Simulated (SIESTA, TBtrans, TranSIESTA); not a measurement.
# Transport through 5 layers of Pt in Cu(100), on the host's in-plane sites (relaxed at zero bias, lead layers held), part 3 of 3

Which level of theory is enough for the transmission of 5 layers of Pt in Cu(100), on the host's in-plane sites (relaxed at zero bias, lead layers held)? The current runs along the third cell vector; the first and last atoms are layers of the leads.

SIESTA 5.4.2, TranSIESTA 5.4.2 and TBtrans 5.4.2; PBE, numerical atomic orbitals (DZP), PseudoDojo norm-conserving files converted to PSML; other levels are named step by step (the session's first sound run).

So far, conductance (G₀): step 6 (transmission at zero bias) 0.574. Also open channels of the lead: step 6 0.892.

In doubt: a PseudoDojo file used here is known to give poor structures and forces (steps 8, 11, 12), which bears on pressures, cells, forces and phonons.

## 8. T(E) at 0 V

This step: PBE, numerical atomic orbitals (SZP), PseudoDojo norm-conserving files converted to PSML; Hamiltonian of the periodic cell between leads' self-energies (TBtrans 5.4.2).

The input, TBT.fdf:

```
TS.Voltage 0 eV
TBT.HS DEV.TSHS
%block TBT.k
  20 0 0 0.0
  0 20 0 0.0
  0 0 1 0.0
%endblock TBT.k
%block TBT.Contour.line
  from -0.62 eV to 0.62 eV
  delta 0.04 eV
  method mid-rule
%endblock TBT.Contour.line
TBT.T.Bulk true
TBT.DOS.Gf true
TBT.T.Eig 0
TBT.Elecs.Eta 0.0001 eV
%include DEV.fdf
```

Command:

```console
> OMP_NUM_THREADS=1 mpirun -n 4 tbtrans TBT.fdf > szp.tbt0.out
```

Output:

```text
[set-up: chosen lines alone; mixer, timer, moment and ruler lines and repeats of a warning are left out throughout]
                           *  WELCOME TO TBtrans  *
reinit: Reading from file TBT.fdf
reinit: System Label: DEV
tbt: Number of transport k-points = 202
tbt: Electronic temperature (reference)             =  300.0000 K
tbt: No applied bias
tbt:           >> Electrodes <<
tbt: >> Left
tbt:   Chemical shift                               =    0.000000 eV
tbt:   Electronic temperature                       =  300.000000 K
[...]
tbt:   Electronic temperature                       =  300.000000 K
tbt:   Electrode self-energy imaginary Eta          =  0.1000E-03 eV
ts:              >> TBtrans contour <<
 Left principal cell is perfect!
 Right principal cell is perfect!
Region (10): [A]-device
  [ 5 -- 14 ]
  [ 1 -- 4 ]
  [ 5 -- 8 ]
  [ 15 -- 18 ]
  [ 11 -- 14 ]
Region (4): [TRI] device region
tbt: [memory] sum of electrode and sparse: 3.891 MB
tbt: Estimated file size of DEV.TBT.nc: 5.671 MB
[...]
Currents (ensure entire Fermi function window):
Left -> Right, V [V] / I [A]:  0.00000     V /  0.00000     A
Left -> Right, V [V] / P [W]:  0.00000     V /  0.00000     W
```

The job ended after 31 s (4 MPI ranks of Arm Neoverse V1, shared host; peak memory 0.18 GiB).

One spin. The transmission by energy, zero at the Fermi level:

| energy (eV) | transmission |
| --- | --- |
| -0.600 | 0.421 |
| -0.560 | 0.427 |
| -0.520 | 0.448 |
| -0.480 | 0.416 |
| -0.440 | 0.365 |
| -0.400 | 0.433 |
| -0.360 | 0.436 |
| -0.320 | 0.419 |
| -0.280 | 0.410 |
| -0.240 | 0.412 |
| -0.200 | 0.378 |
| -0.160 | 0.405 |
| -0.120 | 0.441 |
| -0.080 | 0.478 |
| -0.040 | 0.495 |
| 0.000 | 0.466 |
| 0.040 | 0.451 |
| 0.080 | 0.457 |
| 0.120 | 0.422 |
| 0.160 | 0.436 |
| 0.200 | 0.444 |
| 0.240 | 0.481 |
| 0.280 | 0.469 |
| 0.320 | 0.476 |
| 0.360 | 0.460 |
| 0.400 | 0.456 |
| 0.440 | 0.450 |
| 0.480 | 0.451 |
| 0.520 | 0.446 |
| 0.560 | 0.444 |
| 0.600 | 0.463 |

The conductance is 0.468 G0, 18 % under that of the case periodic cell. The layers next to the electrodes carry up to 3.5 times the density of states of their neighbours, as a mean over the energy window, which a clean join to the bulk electrodes would not give, so these densities of states aren't the junction's own. In two junctions of this kind that were run again with their own Hamiltonian in the electrode layers, the excess vanished and the conductance moved by 4 and 5 % (one of them with a smaller broadening too); single k-points can move more. Per area that is a resistance of 0.00183 Ω µm², or 0.886 fΩ m² once the contact resistance of the lead's 0.9071 channels (thermal mean) is taken off.

## 9. Self-consistent junction, 0 V, case functional LDA, periodic cell

This step: LDA, numerical atomic orbitals (DZP), PseudoDojo norm-conserving files converted to PSML; periodic run of the junction (SIESTA 5.4.2).

Changed here: functional LDA, periodic cell. The functional moves the levels of the channel against the Fermi level. The electrode was run again at this level first.

The input, DEV.fdf:

```
SystemLabel DEV
NumberOfAtoms 18
NumberOfSpecies 2
%block ChemicalSpeciesLabel
  1 29 Cu
  2 78 Pt
%endblock ChemicalSpeciesLabel
LatticeConstant 1.0 Ang
%block LatticeVectors
  2.573869 0.000000 0.000000
  0.000000 2.573869 0.000000
  0.000000 0.000000 35.466163
%endblock LatticeVectors
AtomicCoordinatesFormat Ang
%block AtomicCoordinatesAndAtomicSpecies
  0.000000 0.000000 0.910000 1
  1.286934 1.286934 2.730000 1
  0.000000 0.000000 4.550000 1
  1.286934 1.286934 6.370000 1
  -0.000001 -0.000000 8.373963 1
  1.286935 1.286934 10.335289 1
  0.000000 0.000000 12.368852 2
  1.286934 1.286934 14.602662 2
  -0.000000 -0.000000 16.825215 2
  1.286934 1.286934 19.045802 2
  -0.000001 -0.000001 21.276687 2
  1.286934 1.286934 23.299674 1
  0.000000 -0.000000 25.242263 1
  1.286935 1.286935 27.175530 1
  0.000000 0.000000 29.096163 1
  1.286934 1.286934 30.916163 1
  0.000000 0.000000 32.736163 1
  1.286934 1.286934 34.556163 1
%endblock AtomicCoordinatesAndAtomicSpecies
XC.Functional LDA
XC.Authors PW92
PAO.BasisSize DZP
PAO.EnergyShift 0.01 Ry
PAO.SplitNorm 0.15
Mesh.Cutoff 300 Ry
ElectronicTemperature 300 K
Spin non-polarized
MaxSCFIterations 200
SCF.MustConverge true
SCF.DM.Tolerance 0.0001
SCF.H.Tolerance 0.001 eV
SCF.Mixer.Method Pulay
SCF.Mixer.Weight 0.05
SCF.Mixer.History 10
WriteMullikenPop 1
%block kgrid.MonkhorstPack
  10 0 0 0.0
  0 10 0 0.0
  0 0 2 0.0
%endblock kgrid.MonkhorstPack
%block TS.Elecs
  Left
  Right
%endblock TS.Elecs
%block TS.Elec.Left
  HS ELEC.TSHS
  DM-init bulk
  chemical-potential Left
  semi-inf-direction -A3
  electrode-position 1
  bulk true
  Eta 0.0001 eV
  Out-of-core true
  tbt.Out-of-core false
%endblock TS.Elec.Left
%block TS.Elec.Right
  HS ELEC.TSHS
  DM-init bulk
  chemical-potential Right
  semi-inf-direction +A3
  electrode-position end -1
  bulk true
  Eta 0.0001 eV
  Out-of-core true
  tbt.Out-of-core false
%endblock TS.Elec.Right
%block TS.ChemPots
  Left
  Right
%endblock TS.ChemPots
%block TS.ChemPot.Left
  mu V/2
  contour.eq
    begin
      C-Left
      T-Left
    end
%endblock TS.ChemPot.Left
%block TS.Contour.C-Left
  part circle
  from -130.0 eV + V/2 to -10 kT + V/2
  points 40
  method g-legendre
%endblock TS.Contour.C-Left
%block TS.Contour.T-Left
  part tail
  from prev to inf
  points 10
  method g-fermi
%endblock TS.Contour.T-Left
%block TS.ChemPot.Right
  mu -V/2
  contour.eq
    begin
      C-Right
      T-Right
    end
%endblock TS.ChemPot.Right
%block TS.Contour.C-Right
  part circle
  from -130.0 eV - V/2 to -10 kT - V/2
  points 40
  method g-legendre
%endblock TS.Contour.C-Right
%block TS.Contour.T-Right
  part tail
  from prev to inf
  points 10
  method g-fermi
%endblock TS.Contour.T-Right
TS.Elecs.Neglect.Principal true
TS.Contours.Eq.Pole 2.5 eV
%block TS.Contours.nEq
  neq
%endblock TS.Contours.nEq
%block TS.Contour.nEq.neq
  part line
  from -|V|/2 - 5 kT to |V|/2 + 5 kT
  delta 0.02 eV
  method mid-rule
%endblock TS.Contour.nEq.neq
Diag.ParallelOverK true
SaveElectrostaticPotential true
DM.UseSaveDM true
SolutionMethod diagon
TS.HS.Save true
```

Command:

```console
> OMP_NUM_THREADS=1 mpirun -n 4 siesta DEV.fdf > lda.scf0.out
```

Output:

```text
[...]
initatomlists: Number of atoms, orbitals, and projectors:     18   342   394
siesta: k-grid: Number of k-points = 116
Attempting to read DM from file... Failed...
InitMesh: MESH = 30 x 30 x 384 = 345600
[...]
iscf     Eharris(eV)        E_KS(eV)     FreeEng(eV)     dDmax    Ef(eV) dHmax(eV)
[...]
scf:   36   -84779.033777   -84779.033777   -84779.061474  0.000046 -1.756430  0.001601
   scf:   37   -84779.033777   -84779.033777   -84779.061474  0.000050 -1.756526  0.001232
   scf:   38   -84779.033778   -84779.033778   -84779.061474  0.000051 -1.756538  0.001326
   scf:   39   -84779.033777   -84779.033777   -84779.061474  0.000021 -1.756556  0.000736
[...]
SCF Convergence by DM+H criterion
max |DM_out - DM_in|         :     0.0000211718
max |H_out - H_in|      (eV) :     0.0007361863
SCF cycle converged after 39 iterations
siesta:         Total =  -84779.033777
siesta:         Fermi =      -1.756556
Job completed
```

It took 3.5 min on 4 MPI ranks; peak memory 0.95 GiB.

Counted from each run's Fermi level, the end layer's on-site energies lie 0.064 eV from those of the bulk electrode, a step that scatters a little.

## 10. Transmission at zero bias

This step: LDA, numerical atomic orbitals (DZP), PseudoDojo norm-conserving files converted to PSML; Hamiltonian of the periodic cell between leads' self-energies (TBtrans 5.4.2).

TBT.fdf is that of step 8.

Command:

```console
> OMP_NUM_THREADS=1 mpirun -n 4 tbtrans TBT.fdf > lda.tbt0.out
```

Output:

```text
[set-up: chosen lines alone; mixer, timer, moment and ruler lines and repeats of a warning are left out throughout]
                           *  WELCOME TO TBtrans  *
reinit: Reading from file TBT.fdf
reinit: System Label: DEV
tbt: Number of transport k-points = 202
tbt: Electronic temperature (reference)             =  300.0000 K
tbt: No applied bias
tbt:           >> Electrodes <<
tbt: >> Left
tbt:   Chemical shift                               =    0.000000 eV
tbt:   Electronic temperature                       =  300.000000 K
[...]
tbt:   Electronic temperature                       =  300.000000 K
tbt:   Electrode self-energy imaginary Eta          =  0.1000E-03 eV
ts:              >> TBtrans contour <<
 Left principal cell is perfect!
 Right principal cell is perfect!
Region (10): [A]-device
  [ 5 -- 14 ]
  [ 1 -- 4 ]
  [ 5 -- 8 ]
  [ 15 -- 18 ]
  [ 11 -- 14 ]
Region (4): [TRI] device region
tbt: [memory] sum of electrode and sparse: 6.348 MB
tbt: Estimated file size of DEV.TBT.nc: 8.252 MB
[...]
Currents (ensure entire Fermi function window):
Left -> Right, V [V] / I [A]:  0.00000     V /  0.00000     A
Left -> Right, V [V] / P [W]:  0.00000     V /  0.00000     W
```

Wall time 85 s (4 MPI ranks); peak memory 0.2 GiB.

One spin. Transmission against energy, zero at the Fermi level:

```
energy (eV)  transmission
     -0.600         0.502
     -0.560         0.507
     -0.520         0.550
     -0.480         0.484
     -0.440         0.526
     -0.360         0.523
     -0.320         0.532
     -0.240         0.530
     -0.200         0.491
     -0.160         0.518
     -0.080         0.610
     -0.040         0.604
      0.000         0.567
      0.040         0.550
      0.080         0.526
      0.160         0.500
      0.200         0.535
      0.240         0.546
      0.320         0.549
      0.360         0.551
      0.440         0.561
      0.480         0.567
      0.520         0.572
      0.560         0.559
      0.600         0.553
```

The conductance is 0.570 G0, 0.62 % under that of the case periodic cell. The layers next to the electrodes carry up to 12 times the density of states of their neighbours, as a mean over the energy window, which a clean join to the bulk electrodes would not give, so these densities of states aren't the junction's own. In two junctions of this kind that were run again with their own Hamiltonian in the electrode layers, the excess vanished and the conductance moved by 4 and 5 % (one of them with a smaller broadening too); single k-points can move more. Per area that is a resistance of 0.00150 Ω µm², or 0.547 fΩ m² once the contact resistance of the lead's 0.8971 channels (thermal mean) is taken off.

## 11. The junction at zero bias

This step: PBE, numerical atomic orbitals (DZP), PseudoDojo norm-conserving files converted to PSML; periodic run of the junction (SIESTA 5.4.2).

 The transverse mesh named in this case acts in the transmission step alone.

DEV.fdf, as its differences from that of step 9:

```diff
@@ -34,4 +34,4 @@
 %endblock AtomicCoordinatesAndAtomicSpecies
-XC.Functional LDA
-XC.Authors PW92
+XC.Functional GGA
+XC.Authors PBE
 PAO.BasisSize DZP
```

Command:

```console
> OMP_NUM_THREADS=1 mpirun -n 4 siesta DEV.fdf > dense.scf0.out
```

Output:

```text
[...]
initatomlists: Number of atoms, orbitals, and projectors:     18   342   394
siesta: k-grid: Number of k-points = 116
Attempting to read DM from file... Failed...
InitMesh: MESH = 30 x 30 x 384 = 345600
[...]
iscf     Eharris(eV)        E_KS(eV)     FreeEng(eV)     dDmax    Ef(eV) dHmax(eV)
[...]
scf:   36   -84819.913623   -84819.913621   -84819.941825  0.000139 -1.361914  0.003002
   scf:   37   -84819.913627   -84819.913624   -84819.941826  0.000156 -1.361600  0.003508
   scf:   38   -84819.913628   -84819.913626   -84819.941827  0.000078 -1.361618  0.001076
   scf:   39   -84819.913627   -84819.913627   -84819.941827  0.000028 -1.361593  0.000844
[...]
SCF Convergence by DM+H criterion
max |DM_out - DM_in|         :     0.0000283820
max |H_out - H_in|      (eV) :     0.0008436251
SCF cycle converged after 39 iterations
siesta:         Total =  -84819.913627
siesta:         Fermi =      -1.361593
Job completed
```

The job ended after 3.5 min (4 MPI ranks; peak memory 0.95 GiB).

Counted from each run's Fermi level, the end layer's on-site energies lie 0.066 eV from those of the bulk electrode, a step that scatters a little.

## 12. T(E) at 0 V (run 2)

This step: PBE, numerical atomic orbitals (DZP), PseudoDojo norm-conserving files converted to PSML; Hamiltonian of the periodic cell between leads' self-energies (TBtrans 5.4.2).

TBT.fdf, as its differences from that of step 10:

```diff
@@ -3,4 +3,4 @@
 %block TBT.k
-  20 0 0 0.0
-  0 20 0 0.0
+  40 0 0 0.0
+  0 40 0 0.0
   0 0 1 0.0
```

Command:

```console
> OMP_NUM_THREADS=1 mpirun -n 4 tbtrans TBT.fdf > dense.tbt0.out
```

Output:

```text
[set-up: chosen lines alone; mixer, timer, moment and ruler lines and repeats of a warning are left out throughout]
                           *  WELCOME TO TBtrans  *
reinit: Reading from file TBT.fdf
reinit: System Label: DEV
tbt: Number of transport k-points = 802
tbt: Electronic temperature (reference)             =  300.0000 K
tbt: No applied bias
tbt:           >> Electrodes <<
tbt: >> Left
tbt:   Chemical shift                               =    0.000000 eV
tbt:   Electronic temperature                       =  300.000000 K
[...]
tbt:   Electronic temperature                       =  300.000000 K
tbt:   Electrode self-energy imaginary Eta          =  0.1000E-03 eV
ts:              >> TBtrans contour <<
 Left principal cell is perfect!
 Right principal cell is perfect!
Region (10): [A]-device
  [ 5 -- 14 ]
  [ 1 -- 4 ]
  [ 5 -- 8 ]
  [ 15 -- 18 ]
  [ 11 -- 14 ]
Region (4): [TRI] device region
tbt: [memory] sum of electrode and sparse: 6.313 MB
tbt: Estimated file size of DEV.TBT.nc: 32.749 MB
[...]
Currents (ensure entire Fermi function window):
Left -> Right, V [V] / I [A]:  0.00000     V /  0.00000     A
Left -> Right, V [V] / P [W]:  0.00000     V /  0.00000     W
```

Elapsed: 5.6 min, on 4 MPI ranks; peak memory 0.26 GiB.

One spin. Table of transmission by energy, zero at the Fermi level:

```csv
energy (eV),transmission
-0.600,0.542
-0.560,0.532
-0.480,0.507
-0.440,0.475
-0.360,0.457
-0.320,0.474
-0.240,0.502
-0.200,0.519
-0.160,0.526
-0.120,0.563
-0.080,0.560
-0.040,0.560
0.000,0.554
0.040,0.545
0.080,0.529
0.160,0.521
0.200,0.533
0.240,0.551
0.320,0.555
0.360,0.562
0.440,0.562
0.480,0.564
0.520,0.570
0.560,0.563
0.600,0.559
```

The conductance is 0.551 G0, 3.9 % under that of the case periodic cell. The layers next to the electrodes carry up to 7.5 times the density of states of their neighbours, as a mean over the energy window, which a clean join to the bulk electrodes would not give, so these densities of states aren't the junction's own. In two junctions of this kind that were run again with their own Hamiltonian in the electrode layers, the excess vanished and the conductance moved by 4 and 5 % (one of them with a smaller broadening too); single k-points can move more. Per area that is a resistance of 0.00155 Ω µm², or 0.610 fΩ m² once the contact resistance of the lead's 0.9082 channels (thermal mean) is taken off.

## 13. The ladder of levels

This step: transmission of one junction over levels of basis, functional and code, with cost (SIESTA post-processed).

The levels are set side by side. They share one geometry, unless a row names other leads, so they differ by the settings that each row names.

Times from shared hosts. Ladder, by row:

```csv
level,program,"T at E_F, sum over listed spins",conductance (G0),r.m.s. of T(E) from the first row,"core-minutes, all zero-bias steps"
periodic cell,TBtrans,0.5718,0.5737,0,20.8
"basis SZP, periodic cell",TBtrans,0.4661,0.4677,0.1042,9.1
"functional LDA, periodic cell",TBtrans,0.5674,0.5701,0.01302,20.48
"periodic cell, transverse k mesh 40×40",TBtrans,0.5536,0.5511,0.02979,37.56
```

1e-10 stands for smaller values and for energies where a level's lead has no channel. The transmission by energy, zero at the Fermi level:

```
energy (eV)  periodic cell  basis SZP, periodic cell  functional LDA, periodic cell  periodic cell, transverse k mesh …
     -0.600          0.497                     0.421                          0.502                               0.542
     -0.520          0.556                     0.448                          0.550                               0.521
     -0.440          0.487                     0.365                          0.526                               0.475
     -0.360          0.553                     0.436                          0.523                               0.457
     -0.240          0.538                     0.412                          0.530                               0.502
     -0.160          0.529                     0.405                          0.518                               0.526
     -0.080          0.588                     0.478                          0.610                               0.560
     -0.040          0.602                     0.495                          0.604                               0.560
      0.000          0.572                     0.466                          0.567                               0.554
      0.080          0.549                     0.457                          0.526                               0.529
      0.160          0.508                     0.436                          0.500                               0.521
      0.240          0.560                     0.481                          0.546                               0.551
      0.280          0.571                     0.469                          0.550                               0.562
      0.360          0.554                     0.460                          0.551                               0.562
      0.440          0.558                     0.450                          0.561                               0.562
      0.520          0.571                     0.446                          0.572                               0.570
      0.600          0.553                     0.463                          0.553                               0.559
```

## 14. Outcome

```json
{"conductance, periodic cell": "0.574 G₀", "conductance, basis SZP, periodic cell": "0.468 G₀", "conductance, functional LDA, periodic cell": "0.570 G₀", "conductance, periodic cell, transverse k mesh 40×40": "0.551 G₀", "largest force component left on a free atom in the relaxation shown, at its settings": "0.0574 eV/Å"}
```

The conductance is 0.574 G0 by periodic cell and spans 0.468 (basis SZP, periodic cell) to 0.574 G0 (periodic cell) over the 4 levels of the ladder counted here; side tests aren't counted. So the choice matters moderately. In the case periodic cell the junction passes 64 % of what the lead's channels allow. Among rungs that give a conductance the cost spans 9.1 to 38 core-minutes on shared hosts, where costs within about 30 % count as alike and the number of cycles enters too; among the ladder's rungs the cheapest within 10 % of the conductance by periodic cell is functional LDA, periodic cell or periodic cell, a match at the Fermi level that need not hold over the whole curve. T(E) is not on one transverse mesh throughout (20×20 and 40×40), so differences between cases hold the meshes' errors too. The join to the bulk electrodes is poor in 4 of the transmission runs shown, as the density of states beside them shows, so differences of a few per cent between cases aren't significant. The film keeps the host's in-plane lattice and layer stacking, a strained phase that need not be stable. Spin-orbit coupling is left out. Of the session's 16 records, 4 are not shown: repeated electrode runs and relaxations, cycles of the same form as earlier ones, some side tests of settings, or summaries that rest on unsound runs.

[Logs are printed without paths, hosts, clocks, repeated set-up lines and the standing remarks that a program may print on its own settings, such as how far it seeks lower states.]

[Hosts, paths, dates, database ids (printed as entryN), source tags and the programs' standing remarks are cut or masked in the printed files.]

[The hand estimate by Mott's formula is printed only where it lies within 25 % of the full integral.]
